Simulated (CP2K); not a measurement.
# NEXAFS of tert-butanol from linear-response TDDFT, part 2 of 3

Aim: the absorption lines of gas-phase tert-butanol (C K edge), atom by atom, and how they depend on functional, basis and the core-level correction.

CP2K 2026.2; core excitations of tert-butanol by linear-response TDDFT with core-valence separation.

So far. Step 2 (Relaxing the start structure): The optimisation converged. Bond lengths (Å): C1–C2 1.533, C2–C3 1.532, C2–C4 1.528, C2–O5 1.458, C–H 1.098 to 1.100, O–H 0.974. Step 4 (GW2X correction, C K edge): Against PBEh(45%) in aug-cc-pVDZ, the leading lines move by +6.27 eV (C1, to 289.71) and +5.77 eV (C2, to 291.39).

### 5. Another functional, C K edge

Level of this step: core excitations by linear-response TDDFT with core-valence separation, all-electron GAPW, PBEh(60%) (CP2K).

Changed: functional from PBEh(45%) to PBEh(60%).

Input file run.inp:

```
&GLOBAL
  PROJECT mol
  RUN_TYPE ENERGY
  PRINT_LEVEL LOW
  PREFERRED_DIAG_LIBRARY SCALAPACK
&END GLOBAL
&FORCE_EVAL
  &DFT
    BASIS_SET_FILE_NAME EMSL_BASIS_SETS
    POTENTIAL_FILE_NAME POTENTIAL
    AUTO_BASIS RI_XAS MEDIUM
    CHARGE 0
    &MGRID
      CUTOFF 300
      REL_CUTOFF 50
      NGRIDS 5
    &END MGRID
    &QS
      METHOD GAPW
    &END QS
    &POISSON
      PERIODIC NONE
      PSOLVER WAVELET
    &END POISSON
    &SCF
      SCF_GUESS ATOMIC
      EPS_SCF 1.0E-07
      MAX_SCF 60
    &END SCF
    &XC
      &XC_FUNCTIONAL
        &HYB_GGA_XC_PBEH
          _BETA 0.60
        &END HYB_GGA_XC_PBEH
      &END XC_FUNCTIONAL
      &HF
        FRACTION 0.6
        &MEMORY
          MAX_MEMORY 6000
        &END MEMORY
      &END HF
    &END XC
    &XAS_TDP
      &DONOR_STATES
        DEFINE_EXCITED BY_INDEX
        ATOM_LIST 1 2
        STATE_TYPES 1s 1s
        N_SEARCH 5
        LOCALIZE
      &END DONOR_STATES
      TAMM_DANCOFF T
      N_EXCITED 30
      GRID C 150 200
      &KERNEL
        RI_REGION 3
        &XC_FUNCTIONAL
          &HYB_GGA_XC_PBEH
            _BETA 0.60
          &END HYB_GGA_XC_PBEH
        &END XC_FUNCTIONAL
        &EXACT_EXCHANGE
          FRACTION 0.6
        &END EXACT_EXCHANGE
      &END KERNEL
    &END XAS_TDP
    &LOCALIZE
    &END LOCALIZE
  &END DFT
  &SUBSYS
    &CELL
      ABC 13 13 13
      PERIODIC NONE
    &END CELL
    &TOPOLOGY
      &CENTER_COORDINATES
      &END CENTER_COORDINATES
    &END TOPOLOGY
    &COORD
      C    -0.169015   -1.380706   -0.431951
      C    -0.098728    0.008136    0.214276
      C    -0.600225    1.093712   -0.743376
      C     1.320800    0.317448    0.686628
      O    -0.903908    0.020566    1.429343
      H     0.466620   -1.433810   -1.327460
      H     0.167140   -2.147269    0.278631
      H    -1.197970   -1.621312   -0.738562
      H    -0.563500    2.074560   -0.251303
      H     0.017081    1.136176   -1.652028
      H    -1.638121    0.898533   -1.052015
      H     2.016290    0.329105   -0.163247
      H     1.658391   -0.438661    1.407130
      H     1.350224    1.299861    1.175811
      H    -1.825080   -0.156339    1.168123
    &END COORD
    &KIND C
      BASIS_SET aug-cc-pVDZ
      POTENTIAL ALL
    &END KIND
    &KIND O
      BASIS_SET aug-cc-pVDZ
      POTENTIAL ALL
    &END KIND
    &KIND H
      BASIS_SET aug-cc-pVDZ
      POTENTIAL ALL
    &END KIND
  &END SUBSYS
&END FORCE_EVAL
```

Started as:

```console
OMP_NUM_THREADS=2 cp2k.psmp -i run.inp -o run.out
```

Numbers of over 12 decimals in the logs are rounded to 6 here.

The program printed:

```text
 [... SCF ...]
 Total energy:                                              -233.485976
 [...]
  # Start of calculations for donor state of type 1s for atom   1 of kind C
    The following localized MO(s) have been associated with the donor state(s)
    based on the overlap with the components of a minimal STO basis:
                                             Spin   MO index     overlap(sum)
                                                1          4          0.99144
[...]
Mulliken population analysis retricted to the associated MO(s) yields:
                                                  Spin  MO index     charge
                                                     1         2      0.992
    Calculations done:
    First singlet XAS excitation energy (eV):                290.024088
  !===========================================================================!
  !     End of TDDFPT driven X-rays absorption spectroscopy calculations      !
  !===========================================================================!
 ENERGY| Total FORCE_EVAL ( QS ) energy [hartree]           -233.485976
```

Elapsed: 1.9 min, on 2 threads of Intel Xeon Platinum 8375C at 2.90GHz (Ice Lake), shared host; peak memory 2.2 GiB.

Against PBEh(45%) in aug-cc-pVDZ, the leading lines move by +4.76 eV (C1, to 288.20) and +4.40 eV (C2, to 290.02); the strength of C1's goes from 0.0075 to 0.0134. The next line of C1 over the strength cut lies 0.62 eV higher, against 0.76.

### 6. GW2X on another functional, C K edge

Changed: functional from PBEh(45%) to PBEh(60%) and GW2X switched on. The orbitals of the earlier run with this functional and basis are copied in, so most of the SCF is skipped.

Input file run.inp:

```
&GLOBAL
  PROJECT mol
  RUN_TYPE ENERGY
  PRINT_LEVEL LOW
  PREFERRED_DIAG_LIBRARY SCALAPACK
&END GLOBAL
&FORCE_EVAL
  &DFT
    BASIS_SET_FILE_NAME EMSL_BASIS_SETS
    POTENTIAL_FILE_NAME POTENTIAL
    AUTO_BASIS RI_XAS MEDIUM
    CHARGE 0
    &MGRID
      CUTOFF 300
      REL_CUTOFF 50
      NGRIDS 5
    &END MGRID
    &QS
      METHOD GAPW
    &END QS
    &POISSON
      PERIODIC NONE
      PSOLVER WAVELET
    &END POISSON
    &SCF
      SCF_GUESS RESTART
      EPS_SCF 1.0E-07
      MAX_SCF 60
    &END SCF
    &XC
      &XC_FUNCTIONAL
        &HYB_GGA_XC_PBEH
          _BETA 0.60
        &END HYB_GGA_XC_PBEH
      &END XC_FUNCTIONAL
      &HF
        FRACTION 0.6
        &MEMORY
          MAX_MEMORY 6000
        &END MEMORY
      &END HF
    &END XC
    &XAS_TDP
      &DONOR_STATES
        DEFINE_EXCITED BY_INDEX
        ATOM_LIST 1 2
        STATE_TYPES 1s 1s
        N_SEARCH 5
        LOCALIZE
      &END DONOR_STATES
      TAMM_DANCOFF T
      N_EXCITED 30
      GRID C 150 200
      &KERNEL
        RI_REGION 3
        &XC_FUNCTIONAL
          &HYB_GGA_XC_PBEH
            _BETA 0.60
          &END HYB_GGA_XC_PBEH
        &END XC_FUNCTIONAL
        &EXACT_EXCHANGE
          FRACTION 0.6
        &END EXACT_EXCHANGE
      &END KERNEL
      &GW2X
      &END GW2X
    &END XAS_TDP
    &LOCALIZE
    &END LOCALIZE
  &END DFT
  &SUBSYS
    &CELL
      ABC 13 13 13
      PERIODIC NONE
    &END CELL
    &TOPOLOGY
      &CENTER_COORDINATES
      &END CENTER_COORDINATES
    &END TOPOLOGY
    &COORD
      C    -0.169015   -1.380706   -0.431951
      C    -0.098728    0.008136    0.214276
      C    -0.600225    1.093712   -0.743376
      C     1.320800    0.317448    0.686628
      O    -0.903908    0.020566    1.429343
      H     0.466620   -1.433810   -1.327460
      H     0.167140   -2.147269    0.278631
      H    -1.197970   -1.621312   -0.738562
      H    -0.563500    2.074560   -0.251303
      H     0.017081    1.136176   -1.652028
      H    -1.638121    0.898533   -1.052015
      H     2.016290    0.329105   -0.163247
      H     1.658391   -0.438661    1.407130
      H     1.350224    1.299861    1.175811
      H    -1.825080   -0.156339    1.168123
    &END COORD
    &KIND C
      BASIS_SET aug-cc-pVDZ
      POTENTIAL ALL
    &END KIND
    &KIND O
      BASIS_SET aug-cc-pVDZ
      POTENTIAL ALL
    &END KIND
    &KIND H
      BASIS_SET aug-cc-pVDZ
      POTENTIAL ALL
    &END KIND
  &END SUBSYS
&END FORCE_EVAL
```

The program printed:

```text
 [... SCF ...]
 Total energy:                                              -233.485976
 [...]
  # Start of calculations for donor state of type 1s for atom   1 of kind C
    The following localized MO(s) have been associated with the donor state(s)
    based on the overlap with the components of a minimal STO basis:
                                             Spin   MO index     overlap(sum)
                                                1          4          0.99144
[...]
3                        0.009959
      Final GW2X shift for this donor MO (eV):   0.375461
    Calculations done:
    First singlet XAS excitation energy (eV):                290.399551
    Ionization potentials for XPS (GW2X):                    293.409026
  !===========================================================================!
  !     End of TDDFPT driven X-rays absorption spectroscopy calculations      !
  !===========================================================================!
 ENERGY| Total FORCE_EVAL ( QS ) energy [hartree]           -232.182606
```

It took 40 s on 2 threads; peak memory 2.3 GiB.

The closing ENERGY line (-232.183 Ha) differs from the SCF total energy (-233.486 Ha); it is printed after the GW2X step and isn't used here.

Against PBEh(45%) in aug-cc-pVDZ, the leading lines move by +5.62 eV (C1, to 289.06) and +4.78 eV (C2, to 290.40). The next line of C1 over the strength cut lies 0.63 eV higher, against 0.76.

```csv
atom,GW2X shift (eV),core ionisation energy (eV),leading line (eV),term value (eV)
C1,0.87,291.96,289.06,2.90
C2,0.38,293.41,290.40,3.01
```

### 7. Another basis, C K edge

Changed: basis from aug-cc-pVDZ to 6-31G*.

Input file run.inp:

```
&GLOBAL
  PROJECT mol
  RUN_TYPE ENERGY
  PRINT_LEVEL LOW
  PREFERRED_DIAG_LIBRARY SCALAPACK
&END GLOBAL
&FORCE_EVAL
  &DFT
    BASIS_SET_FILE_NAME EMSL_BASIS_SETS
    POTENTIAL_FILE_NAME POTENTIAL
    AUTO_BASIS RI_XAS MEDIUM
    CHARGE 0
    &MGRID
      CUTOFF 300
      REL_CUTOFF 50
      NGRIDS 5
    &END MGRID
    &QS
      METHOD GAPW
    &END QS
    &POISSON
      PERIODIC NONE
      PSOLVER WAVELET
    &END POISSON
    &SCF
      SCF_GUESS ATOMIC
      EPS_SCF 1.0E-07
      MAX_SCF 60
    &END SCF
    &XC
      &XC_FUNCTIONAL
        &HYB_GGA_XC_PBEH
          _BETA 0.45
        &END HYB_GGA_XC_PBEH
      &END XC_FUNCTIONAL
      &HF
        FRACTION 0.45
        &MEMORY
          MAX_MEMORY 6000
        &END MEMORY
      &END HF
    &END XC
    &XAS_TDP
      &DONOR_STATES
        DEFINE_EXCITED BY_INDEX
        ATOM_LIST 1 2
        STATE_TYPES 1s 1s
        N_SEARCH 5
        LOCALIZE
      &END DONOR_STATES
      TAMM_DANCOFF T
      N_EXCITED 30
      GRID C 150 200
      &KERNEL
        RI_REGION 3
        &XC_FUNCTIONAL
          &HYB_GGA_XC_PBEH
            _BETA 0.45
          &END HYB_GGA_XC_PBEH
        &END XC_FUNCTIONAL
        &EXACT_EXCHANGE
          FRACTION 0.45
        &END EXACT_EXCHANGE
      &END KERNEL
    &END XAS_TDP
    &LOCALIZE
    &END LOCALIZE
  &END DFT
  &SUBSYS
    &CELL
      ABC 13 13 13
      PERIODIC NONE
    &END CELL
    &TOPOLOGY
      &CENTER_COORDINATES
      &END CENTER_COORDINATES
    &END TOPOLOGY
    &COORD
      C    -0.169015   -1.380706   -0.431951
      C    -0.098728    0.008136    0.214276
      C    -0.600225    1.093712   -0.743376
      C     1.320800    0.317448    0.686628
      O    -0.903908    0.020566    1.429343
      H     0.466620   -1.433810   -1.327460
      H     0.167140   -2.147269    0.278631
      H    -1.197970   -1.621312   -0.738562
      H    -0.563500    2.074560   -0.251303
      H     0.017081    1.136176   -1.652028
      H    -1.638121    0.898533   -1.052015
      H     2.016290    0.329105   -0.163247
      H     1.658391   -0.438661    1.407130
      H     1.350224    1.299861    1.175811
      H    -1.825080   -0.156339    1.168123
    &END COORD
    &KIND C
      BASIS_SET 6-31G*
      POTENTIAL ALL
    &END KIND
    &KIND O
      BASIS_SET 6-31G*
      POTENTIAL ALL
    &END KIND
    &KIND H
      BASIS_SET 6-31G*
      POTENTIAL ALL
    &END KIND
  &END SUBSYS
&END FORCE_EVAL
```

The program printed:

```text
 [... SCF ...]
 Total energy:                                              -233.416579
 [...]
  # Start of calculations for donor state of type 1s for atom   1 of kind C
    The following localized MO(s) have been associated with the donor state(s)
    based on the overlap with the components of a minimal STO basis:
                                             Spin   MO index     overlap(sum)
                                                1          4          0.99779
[...]
Mulliken population analysis retricted to the associated MO(s) yields:
                                                  Spin  MO index     charge
                                                     1         2      0.997
    Calculations done:
    First singlet XAS excitation energy (eV):                286.225060
  !===========================================================================!
  !     End of TDDFPT driven X-rays absorption spectroscopy calculations      !
  !===========================================================================!
 ENERGY| Total FORCE_EVAL ( QS ) energy [hartree]           -233.416579
```

It took 47 s on 2 threads; peak memory 1.2 GiB; 72 s of CPU time.

Against PBEh(45%) in aug-cc-pVDZ, the leading lines move by +1.25 eV (C1, to 284.69) and +0.61 eV (C2, to 286.23); the strength of C1's goes from 0.0075 to 0.0179. The next line of C1 over the strength cut lies 0.55 eV higher, against 0.76.

```csv
atom,energy (eV),states,"strength, one atom"
"C1 (bonded to C and 3 H), 2 alike",284.69,1,0.0179
,285.24,1,0.0392
,285.49,1,0.0384
,286.95,1,0.0059
C2 (bonded to 3 C and O),286.23,1,0.0498
,287.55,1,0.0061
,288.48,1,0.0300
,288.57,1,0.0404
```

[end of part 2 of 3]

[Banner, clock and machine lines of the logs are left out without a mark of their own.]

[Logs are printed without paths, hosts, clocks, repeated set-up lines and the standing remarks that a program may print on its own settings, such as how far it seeks lower states.]

[Hosts, paths, dates, database ids (printed as entryN), source tags and the programs' standing remarks are cut or masked in the printed files.]
